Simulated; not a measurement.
**Angle-resolved view of BN on SnS2**

Wanted: the spectral function of BN on SnS2 in each sheet's zone. Spin–orbit coupling is left out of the bands unless a step names it.

Main program and level: unnamed code; DFT, PBEsol, plane-wave PAW, default files, scalar-relativistic, in the first sound run; inputs show where later runs differ.

## (1) The starting structure

The cell holds 30 atoms: 9 N, 9 B, 8 S and 4 Sn. Cell: a = 7.428 Å, b = 7.428 Å, c = 20.272 Å, α = 90.0°, β = 90.0°, γ = 120.0°. It derives from BN and SnS2. How the cell was made: stack; lower: SnS2; upper: BN; cells lower: 4; cells upper: 9; strain percent: 1.02. Regions: upper, 18 atoms (9 N and 9 B); lower, 12 atoms (8 S and 4 Sn). Vacuum lies along c.

As a file:

```xyz
30
Lattice="7.4284 0.0000 0.0000 -3.7142 6.4332 0.0000 0.0000 0.0000 20.2721" Properties=species:S:1:pos:R:3
N    -0.6191    1.7870   13.2721
N    -1.8572    3.9314   13.2721
N    -3.0952    6.0758   13.2721
N     1.8570    1.7870   13.2721
N     0.6190    3.9314   13.2721
N    -0.6191    6.0758   13.2721
N     4.3332    1.7870   13.2721
N     3.0951    3.9314   13.2721
N     1.8570    6.0758   13.2721
B     0.6192    1.0721   13.2721
B    -0.6189    3.2165   13.2721
B    -1.8569    5.3609   13.2721
B     3.0953    1.0721   13.2721
B     1.8573    3.2165   13.2721
B     0.6192    5.3609   13.2721
B     5.5715    1.0721   13.2721
B     4.3334    3.2165   13.2721
B     3.0953    5.3609   13.2721
S     1.8571    1.0722    9.9221
S     0.0000    4.2888    9.9221
S     5.5713    1.0722    9.9221
S     3.7142    4.2888    9.9221
Sn    0.0000    2.1444    8.4612
Sn   -1.8571    5.3610    8.4612
Sn    3.7142    2.1444    8.4612
Sn    1.8571    5.3610    8.4612
S     0.0000    0.0000    7.0000
S    -1.8571    3.2166    7.0000
S     3.7142    0.0000    7.0000
S     1.8571    3.2166    7.0000
```

## (2) Relaxing the atoms

The cut or typed positions aren't at rest, and spectra shift with geometry, so the relaxation comes first. A dipole correction cancels the field between unlike faces. A dispersion term is on, which sets the spacing of the sheets.

Contents of input.yaml:

```yaml
crystal:
  lattice:
    - [7.428406258, 0.0, 0.0]
    - [-3.714203129, 6.4331885291, 0.0]
    - [0.0, 0.0, 20.272064295]
  atoms:
    - { symbol: "N", position: [0.055550447, 0.277782887, 0.654697228] }
    - { symbol: "N", position: [0.055550447, 0.61111622, 0.654697228] }
    - { symbol: "N", position: [0.055550447, 0.944449553, 0.654697228] }
    - { symbol: "N", position: [0.38888378, 0.277782887, 0.654697228] }
    - { symbol: "N", position: [0.38888378, 0.61111622, 0.654697228] }
    - { symbol: "N", position: [0.38888378, 0.944449553, 0.654697228] }
    - { symbol: "N", position: [0.722217113, 0.277782887, 0.654697228] }
    - { symbol: "N", position: [0.722217113, 0.61111622, 0.654697228] }
    - { symbol: "N", position: [0.722217113, 0.944449553, 0.654697228] }
    - { symbol: B, position: [0.166682883, 0.16665045, 0.654697228] }
    - { symbol: B, position: [0.166682883, 0.499983783, 0.654697228] }
    - { symbol: B, position: [0.166682883, 0.833317117, 0.654697228] }
    - { symbol: B, position: [0.500016217, 0.16665045, 0.654697228] }
    - { symbol: B, position: [0.500016217, 0.499983783, 0.654697228] }
    - { symbol: B, position: [0.500016217, 0.833317117, 0.654697228] }
    - { symbol: B, position: [0.83334955, 0.16665045, 0.654697228] }
    - { symbol: B, position: [0.83334955, 0.499983783, 0.654697228] }
    - { symbol: B, position: [0.83334955, 0.833317117, 0.654697228] }
    - { symbol: S, position: [0.333333334, 0.166666666, 0.489445187] }
    - { symbol: S, position: [0.333333334, 0.666666666, 0.489445187] }
    - { symbol: S, position: [0.833333334, 0.166666666, 0.489445187] }
    - { symbol: S, position: [0.833333334, 0.666666666, 0.489445187] }
    - { symbol: Sn, position: [0.166666666, 0.333333334, 0.417382565] }
    - { symbol: Sn, position: [0.166666666, 0.833333334, 0.417382565] }
    - { symbol: Sn, position: [0.666666667, 0.333333334, 0.417382565] }
    - { symbol: Sn, position: [0.666666667, 0.833333334, 0.417382565] }
    - { symbol: S, position: [0.0, 0.0, 0.345302772] }
    - { symbol: S, position: [0.0, 0.5, 0.345302772] }
    - { symbol: S, position: [0.5, 0.0, 0.345302772] }
    - { symbol: S, position: [0.5, 0.5, 0.345302772] }
kpoints:
  mp_grid: { grid: [3, 3, 1] }
scf:
  occupations: { method: fermi_dirac, width: 0.02 }
  n_extra_bands: 22
hamiltonian:
  xc: pbesol
  pseudopotentials: { kind: paw }
  dispersion: d3bj
output:
  forces: true
  write_potential: true
  volumetric_format: []
efield:
  axis: 3
  dipole_correction: true
relax:
  f_tol: 0.03
  max_steps: 45
```

The run is started by

```bash
$ dft run input.yaml --threads 4 --pin off --max-ram 14336MiB --backend cpu --events-out ev --progress --plain --runs-dir out
```

Numbers of over 12 decimals in the logs are rounded to 6 here.

The log of the run:

```text
scf.n_extra_bands = 22 over 88 filled bands (N_el = 176.0): the run solves 110 bands
Engine: dft, aarch64-unknown-linux-gnu
Pseudopotentials: kind: paw
Pseudopotential: N, paw, valence charge 5, recommended cutoff 420 eV (normal), N.paw
Pseudopotential: B, paw, valence charge 3, recommended cutoff 420 eV (normal), B.paw
Pseudopotential: S, paw, valence charge 6, recommended cutoff 420 eV (normal), S.paw
Pseudopotential: Sn, paw, valence charge 14, recommended cutoff 420 eV (normal), Sn.paw
Functional definition: PBEsol
  exchange = pbesol_x
  correlation = pbesol_c
Crystal: 30 atoms, lattice volume = 968.768 Å³
Basis set: ecut = 420 eV, 18895 PW (Γ), exchange–correlation on 100×100×288 points (8 copies of the dense FFT grid, shifted against one another)
Bands: 110, of which v1, the nominal top of the filled ones, is band 88 counted from 1 (87 counted from 0)
Symmetry: 2 space group operations
Space group: Cm (ITA 8), of the structure as read, at distance tolerance 9.9e-5 Å
k-points: 4 of 9 (time reversal used)
Non-local potential: N, projectors of the file, l = 0: 2, l = 1: 2, l = 2: 1
Non-local potential: B, projectors of the file, l = 0: 2, l = 1: 2, l = 2: 1
Non-local potential: S, projectors of the file, l = 0: 2, l = 1: 2, l = 2: 2
Non-local potential: Sn, projectors of the file, l = 0: 2, l = 1: 2, l = 2: 2, l = 3: 2
PAW form: soft (Blöchl's): semilocal exchange-correlation on the pseudo side does not see the compensation charge
PAW frozen core: N, regenerated for the run's functional, and the local potential with it (the file was generated under x = pbe(κ = 0.804, μ = 0.219515), c = pbe(β = 0.066725))
PAW frozen core: B, regenerated for the run's functional, and the local potential with it (the file was generated under x = pbe(κ = 0.804, μ = 0.219515), c = pbe(β = 0.066725))
PAW frozen core: S, regenerated for the run's functional, and the local potential with it (the file was generated under x = pbe(κ = 0.804, μ = 0.219515), c = pbe(β = 0.066725))
PAW frozen core: Sn, regenerated for the run's functional, and the local potential with it (the file was generated under x = pbe(κ = 0.804, μ = 0.219515), c = pbe(β = 0.066725))
PAW one-centre angular grid: N, 110 points (default); XC on 64 Gauss nodes
PAW one-centre angular grid: B, 110 points (default); XC on 64 Gauss nodes
PAW one-centre angular grid: S, 110 points (default); XC on 64 Gauss nodes
PAW one-centre angular grid: Sn, 590 points (default); XC on 64 Gauss nodes
Initial density: superposition of atomic densities (neutral atoms: chi_scale 0, normalization atom), corrected by the library's trained network
Initial wavefunctions: pseudopotential atomic-orbital guess
Functional: x = pbesol(κ = 0.804, μ = 0.123457), c = pbesol(β = 0.046)
SCF iter   1: F=—  HF=-35690.831390 eV  |F-HF|=—  |Δ(HF+E_count)|=         —  Δρ=4.59e-3  dr2=3.48e-1  ethr=1.77e-3  p=0.218 e·Å  D=4.07e-2 V/Å  ΔV_dip=-0.83 eV  dr2_dipole=4.89e-4  V_vac-E_F(+/−)=4.92/5.72 eV  ⟨swp⟩=9.0  Hψ=2346  notcnv=0  defer=26
efield: sawtooth ramp at fractional position 0.9500 (placed from the atoms, in the widest stretch of the axis that holds none; the zero of the levels goes with the place), width 0.1000; the density the first Hamiltonian is built on has a dipole p = 0.218 e·Å; the dipole correction subtracts the counter field D = 4.07e-2 V/Å, which shifts the + side's vacuum level by -0.83 eV against the − side's; the planar-averaged density in the ramp window peaks in size at 2.2e-4 e/Å³
preconditioner: auto → Resta (q_TF=auto, 2.053 Å⁻¹)  ε∞=2.2  [insulator: Δε(μ)=1.182 eV  Ē_g=14.404 eV  σ=0.020 eV  W_gap=1.00  n_scr=150 (ndim 8)  ℏωp=15.8 eV  f_vac=0.524  D(μ)=0.00/eV (n_scr^D=0)  ε∞_Penn≈2.2  vacuum switching on, ρ_ref=1.5e-2 e/Å³]
SCF iter   2: F=—  HF=-35690.744771 eV  |F-HF|=—  |Δ(HF+E_count)|=   8.66e-2  Δρ=1.54e-3  dr2=8.60e-2  ethr=1.98e-4  p=0.175 e·Å  D=3.27e-2 V/Å  ΔV_dip=-0.66 eV  dr2_dipole=3.01e-2  V_vac-E_F(+/−)=5.24/5.89 eV  ⟨swp⟩=2.8  Hψ=729  notcnv=0  defer=72
SCF iter   3: F=—  HF=-35690.737865 eV  |F-HF|=—  |Δ(HF+E_count)|=   6.91e-3  Δρ=1.28e-3  dr2=8.06e-2  ethr=4.88e-5  p=0.046 e·Å  D=8.60e-3 V/Å  ΔV_dip=-0.17 eV  dr2_dipole=1.22e-2  V_vac-E_F(+/−)=5.43/5.60 eV  ⟨swp⟩=3.0  Hψ=511  notcnv=0  defer=72
SCF iter   4: F=—  HF=-35690.726501 eV  |F-HF|=—  |Δ(HF+E_count)|=   1.14e-2  Δρ=4.74e-4  dr2=2.97e-3  ethr=4.58e-5  p=0.071 e·Å  D=1.33e-2 V/Å  ΔV_dip=-0.27 eV  dr2_dipole=1.25e-4  V_vac-E_F(+/−)=5.45/5.72 eV  ⟨swp⟩=2.8  Hψ=586  notcnv=0  defer=68
SCF iter   5: F=—  HF=-35690.726198 eV  |F-HF|=—  |Δ(HF+E_count)|=   3.03e-4  Δρ=1.41e-4  dr2=1.69e-4  ethr=1.69e-6  p=0.054 e·Å  D=1.02e-2 V/Å  ΔV_dip=-0.21 eV  dr2_dipole=3.85e-8  V_vac-E_F(+/−)=5.50/5.70 eV  ⟨swp⟩=2.0  Hψ=584  notcnv=0  defer=68
SCF iter   6: F=-35690.726233 eV  HF=-35690.726227 eV  |F-HF|=5.74e-6  |Δ(HF+E_count)|=   2.92e-5  Δρ=3.58e-5  dr2=1.66e-5  ethr=1.28e-8  p=0.054 e·Å  D=1.00e-2 V/Å  ΔV_dip=-0.20 eV  dr2_dipole=9.73e-7  V_vac-E_F(+/−)=5.50/5.70 eV  ⟨swp⟩=11.2  Hψ=4253  notcnv=0
SCF 1 converged in 6 iterations: F = -35690.726233 eV  dr2 = 1.66e-5
  greatest PAW one-centre occupation: 0.993 electrons in one spin orbital (limit 2), on the Sn atom at site 23 (counted from 0), in its partial waves of l = 2
relax step   1: F+E_penalty+E_count = -35690.72623295 eV  Δ(F+E_penalty+E_count) = +0.000e0 eV  max|allowed force component| = 1.728e-1 eV/Å  Δτ_max = 0.0000 Å  (6 SCF iters, dr2 threshold 2.25e-5 eV, accepted)
Initial density: handed on by an earlier stage of this run
Initial wavefunctions: those handed on with the density
iter 1 solved again at ethr=1.10e-3 eV; its pass at ethr=3.10e-3 eV (dr2=1.94e0 eV) is discarded
SCF iter   1: F=—  HF=-35691.303882 eV  |F-HF|=—  |Δ(HF+E_count)|=         —  Δρ=1.46e-2  dr2=1.98e0  ethr=1.10e-3  p=0.054 e·Å  D=1.00e-2 V/Å  ΔV_dip=-0.20 eV  dr2_dipole=2.48e-2  V_vac-E_F(+/−)=5.48/5.69 eV  ⟨swp⟩=1.0  Hψ=1880  notcnv=0  defer=52
efield: sawtooth ramp at fractional position 0.9500 (handed on by an earlier solve), width 0.1000; the density the first Hamiltonian is built on has a dipole p = 0.054 e·Å; the dipole correction subtracts the counter field D = 1.00e-2 V/Å, which shifts the + side's vacuum level by -0.20 eV against the − side's; the planar-averaged density in the ramp window peaks in size at 1.6e-6 e/Å³
[...]
SCF iter   4: F=—  HF=-35690.763504 eV  |F-HF|=—  |Δ(HF+E_count)|=   1.57e-4  Δρ=1.11e-4  dr2=2.48e-4  ethr=8.36e-7  p=0.060 e·Å  D=1.12e-2 V/Å  ΔV_dip=-0.23 eV  dr2_dipole=3.81e-5  V_vac-E_F(+/−)=5.48/5.71 eV  ⟨swp⟩=2.0  Hψ=465  notcnv=0  defer=64
SCF iter   5: F=—  HF=-35690.763487 eV  |F-HF|=—  |Δ(HF+E_count)|=   1.74e-5  Δρ=3.65e-5  dr2=1.63e-5  ethr=1.41e-7  p=0.062 e·Å  D=1.15e-2 V/Å  ΔV_dip=-0.23 eV  dr2_dipole=4.77e-7  V_vac-E_F(+/−)=5.48/5.72 eV  ⟨swp⟩=2.0  Hψ=501  notcnv=0  defer=64
SCF iter   6: F=—  HF=-35690.763581 eV  |F-HF|=—  |Δ(HF+E_count)|=   9.44e-5  Δρ=6.23e-6  dr2=5.48e-7  ethr=9.26e-9  p=0.061 e·Å  D=1.14e-2 V/Å  ΔV_dip=-0.23 eV  dr2_dipole=1.13e-9  V_vac-E_F(+/−)=5.49/5.72 eV  ⟨swp⟩=2.0  Hψ=639  notcnv=0  defer=64
SCF iter   7: F=-35690.763581 eV  HF=-35690.763581 eV  |F-HF|=6.54e-9  |Δ(HF+E_count)|=   2.10e-7  Δρ=2.33e-6  dr2=6.42e-8  ethr=5.68e-11  p=0.061 e·Å  D=1.14e-2 V/Å  ΔV_dip=-0.23 eV  dr2_dipole=6.49e-12  V_vac-E_F(+/−)=5.49/5.72 eV  ⟨swp⟩=10.0  Hψ=3341  notcnv=0
SCF 5 converged in 7 iterations: F = -35690.763581 eV  dr2 = 6.42e-8
relax step   5: F+E_penalty+E_count = -35690.76358118 eV  Δ(F+E_penalty+E_count) = -2.832e-3 eV  max|allowed force component| = 1.021e-2 eV/Å  Δτ_max = 0.0196 Å  (7 SCF iters, accepted)
NSCF: frozen V_eff on 4 k-points
the band table was solved once a step of the walk had ended and its energy, with any forces and stress, was formed, with the checks that follow a solve (2485 applications of the Hamiltonian). They found nothing against the state; the energy, forces and stress were not computed again (output.eigenvalues in the input reference)
WARN: The output density's exchange-correlation potential varies sharply where the density is thin. Do not read a vacuum level from v_tot or v_xc, or from such a field of the output density. On a cell that repeats whose density bears no net charge and no dipole along the vacuum's axis use v_es (v_loc + v_h of the components); under efield.dipole_correction with no amplitude use v_es + v_field, which holds any externa [...]
SCF converged after 7 iterations
Free energy (F): -35690.763581 eV
Harris-Foulkes:  -35690.763581 eV  (|F-HF|=6.54e-9)
Internal energy: -35690.763581 eV  (E = F + TS)
E sigma→0 (E₀):  -35690.763581 eV
Fermi energy:    -0.174174 eV
Dipole field:    D = 0.011415 V/Å  (p = 0.061111 e·Å, saw-weighted, corrected)
Work function:   Φ+ = 5.4856 eV   Φ− = 5.7170 eV
Levels:          The Fermi level and band energies are counted from a zero that moves with the ramp; work functions are not
--- Per-component energies (eV) ---
  E_band       = -1823.187830
  E_kinetic    = 3258.608747
  E_local      = -75958.379413  (includes V_loc(G=0)·N_el)
  E_nonlocal   = 641.390493
  E_hartree    = 37021.491199
  E_xc         = -3099.838378
  E_vxc        = -2102.130536  (∫ρ·V_xc dr)
  E_paw        = -22750.134945  (= ΣΔE_a)
  E_vpaw       = -1705.020584  (= ΣTr[D̂ρ^β])
  E_aug_tail   = 0.000872  (compensation charges beyond the density's cutoff)
  E_efield     = 0.000349  (sawtooth field / dipole correction)
  E_vefield    = -0.646499  (∫n·V_field dr)
  E_ewald      = 25197.960402
  E_disp       = -3.883148  (pairwise vdW)
  E_core_change = 2.020241  (= ΣΔE_core)
  E_smearing   = -0.000000  (= −TS)
  E_closure    = -0.000000  (closes the sum)
  Σ components = -35690.763581   (vs F -35690.763581, Δ=0.00e0)
--- Forces (eV/Å), atoms counted from 1 ---
  atom   1  N      0.00047480     0.00032570     0.00198451
  atom   2  N     -0.00005001     0.00494534    -0.00216896
  atom   3  N      0.00421289    -0.00243231    -0.00217754
  atom   4  N     -0.00004545    -0.00018420     0.00162211
  atom   5  N     -0.00022166     0.00012797     0.00158835
  atom   6  N     -0.00430780    -0.00242936    -0.00216896
  atom   7  N     -0.00058652     0.00033863     0.00202725
  atom   8  N      0.00013680     0.00013146     0.00162211
  atom   9  N     -0.00004467    -0.00057404     0.00198451
  atom  10  B     -0.00052386     0.00149096    -0.00202443
  atom  11  B      0.00107294    -0.00128158    -0.00202388
  atom  12  B      0.00004125    -0.00002381     0.00193996
  atom  13  B      0.00062422     0.00149513    -0.00202413
  atom  14  B      0.00004992    -0.00002882     0.00828126
  atom  15  B      0.00164635    -0.00028840    -0.00202388
  atom  16  B      0.00005128    -0.00002961    -0.01021377
  atom  17  B     -0.00098271    -0.00128815    -0.00202413
  atom  18  B     -0.00155314    -0.00029180    -0.00202443
  atom  19  S      0.00000028    -0.00128825    -0.00404430
  atom  20  S     -0.00111375     0.00064302    -0.00403400
  atom  21  S      0.00000253    -0.00000146    -0.00050961
  atom  22  S      0.00111580     0.00064389    -0.00404430
  atom  23  Sn     0.00076344     0.00044284     0.00482941
  atom  24  Sn     0.00000105    -0.00000061     0.00504861
  atom  25  Sn    -0.00076428     0.00044126     0.00483216
  atom  26  Sn    -0.00000179    -0.00088258     0.00482941
  atom  27  S     -0.00009972     0.00005757     0.00060233
  atom  28  S      0.00000443    -0.00011371     0.00060747
  atom  29  S      0.00010069     0.00005302     0.00060747
  atom  30  S     -0.00000381     0.00000220    -0.00108147
  max |Σ_I F_I| component: 1.81e-4 eV/Å
--- Band table (eV) ---
  k-point 0: bands = [... 84 lower, -1.5075, -1.5075, -0.5681, -0.5681, 0.2248, 0.2248, 0.2359, 0.9250, ... 18 higher]
  k-point 1: bands = [... 84 lower, -1.4961, -1.3735, -1.1060, -1.0925, 0.6985, 1.1071, 1.1187, 1.4783, ... 18 higher]
  k-point 2: bands = [... 84 lower, -1.5294, -1.3394, -1.2603, -1.2586, 1.4251, 1.4679, 1.4774, 1.5039, ... 18 higher]
  k-point 3: bands = [... 84 lower, -1.4961, -1.3735, -1.1060, -1.0925, 0.6985, 1.1071, 1.1187, 1.4783, ... 18 higher]
--- Relaxed structure (5 steps of the walk, 5 accepted, 0 SCFs on fresh bases) ---
  F+E_penalty+E_count = -35690.76358118 eV   max|allowed force component| = 1.021e-2 eV/Å
  atoms:
    - { symbol: N, position: [0.055667, 0.277826, 0.651176] }
    - { symbol: N, position: [0.055541, 0.611067, 0.650375] }
    - { symbol: N, position: [0.055541, 0.944459, 0.650375] }
    - { symbol: N, position: [0.388912, 0.277809, 0.653902] }
    - { symbol: N, position: [0.388912, 0.611088, 0.653902] }
    - { symbol: N, position: [0.388933, 0.944459, 0.650375] }
    - { symbol: N, position: [0.722174, 0.277826, 0.651175] }
    - { symbol: N, position: [0.722191, 0.611088, 0.653902] }
    - { symbol: N, position: [0.722174, 0.944333, 0.651176] }
    - { symbol: B, position: [0.166808, 0.166739, 0.651655] }
    - { symbol: B, position: [0.166808, 0.500054, 0.651655] }
    - { symbol: B, position: [0.166672, 0.833328, 0.650183] }
    - { symbol: B, position: [0.499946, 0.166739, 0.651655] }
    - { symbol: B, position: [0.500005, 0.499995, 0.654243] }
    - { symbol: B, position: [0.499946, 0.833192, 0.651655] }
    - { symbol: B, position: [0.833338, 0.166662, 0.650455] }
    - { symbol: B, position: [0.833261, 0.500054, 0.651655] }
    - { symbol: B, position: [0.833261, 0.833192, 0.651655] }
    - { symbol: S, position: [0.332835, 0.165669, 0.493023] }
    - { symbol: S, position: [0.332835, 0.667165, 0.493023] }
    - { symbol: S, position: [0.833334, 0.166666, 0.493108] }
    - { symbol: S, position: [0.834331, 0.667165, 0.493023] }
    - { symbol: Sn, position: [0.166592, 0.333295, 0.421974] }
    - { symbol: Sn, position: [0.166667, 0.833333, 0.421482] }
    - { symbol: Sn, position: [0.666705, 0.333295, 0.421974] }
    - { symbol: Sn, position: [0.666705, 0.833408, 0.421974] }
    - { symbol: S, position: [-0.00026531, 0.00026531, 0.350507] }
    - { symbol: S, position: [-0.000265436, 0.499467, 0.350507] }
    - { symbol: S, position: [0.500533, 0.000265436, 0.350507] }
    - { symbol: S, position: [0.500001, 0.499999, 0.350797] }
```

Wall time 64 s (4 threads of Arm Neoverse V2, shared host); peak memory 2.2 GiB; 3.7 min of CPU time.

Relaxation path:

| step | energy less that of the first step (eV) | largest force component (eV/Å) |
| --- | --- | --- |
| 1 | 0.0000 | 0.1728 |
| 2 | -0.0053 | 0.1756 |
| 3 | -0.0325 | 0.0649 |
| 4 | -0.0345 | 0.0546 |
| 5 | -0.0373 | 0.0102 |

The run keeps the 2 symmetry operations that it works with, so distortions that break them were not tested.

The atoms that moved most (Å):

| atom | dx | dy | dz | length |
| --- | --- | --- | --- | --- |
| S30 | 0.000 | 0.000 | 0.111 | 0.111 |
| S29 | 0.003 | 0.002 | 0.106 | 0.106 |
| S28 | 0.000 | -0.003 | 0.106 | 0.106 |
| S27 | -0.003 | 0.002 | 0.106 | 0.106 |
| Sn25 | 0.000 | 0.000 | 0.093 | 0.093 |
| Sn26 | 0.000 | 0.000 | 0.093 | 0.093 |
| Sn23 | 0.000 | 0.000 | 0.093 | 0.093 |
| B12 | 0.000 | 0.000 | -0.092 | 0.092 |

This step gave:

```
free energy                                                         : -35690.7636 eV
Fermi energy                                                        : -0.1742 eV
symmetry operations                                                 : 2
gap on the k-mesh                                                   : 0.7930 eV
ionisation potential, upper face                                    : 5.880 eV
upper vacuum level less the lowest empty level (Kohn–Sham affinity) : 5.087 eV
ionisation potential, lower face                                    : 6.111 eV
```

The relaxation ends 1.2 meV an atom lower, with a largest force component of 0.010 eV/Å.

[end of part 1 of 5]

[Logs are printed without paths, hosts, clocks, repeated set-up lines and the standing remarks that a program may print on its own settings, such as how far it seeks lower states.]

[Hosts, paths, dates, database ids (printed as entryN), source tags and the programs' standing remarks are cut or masked in the printed files.]

[Maps of the electrostatic potential energy from the program leave out the sawtooth potential of an applied field or a dipole correction, so their vacuum need not be flat; work functions include it.]
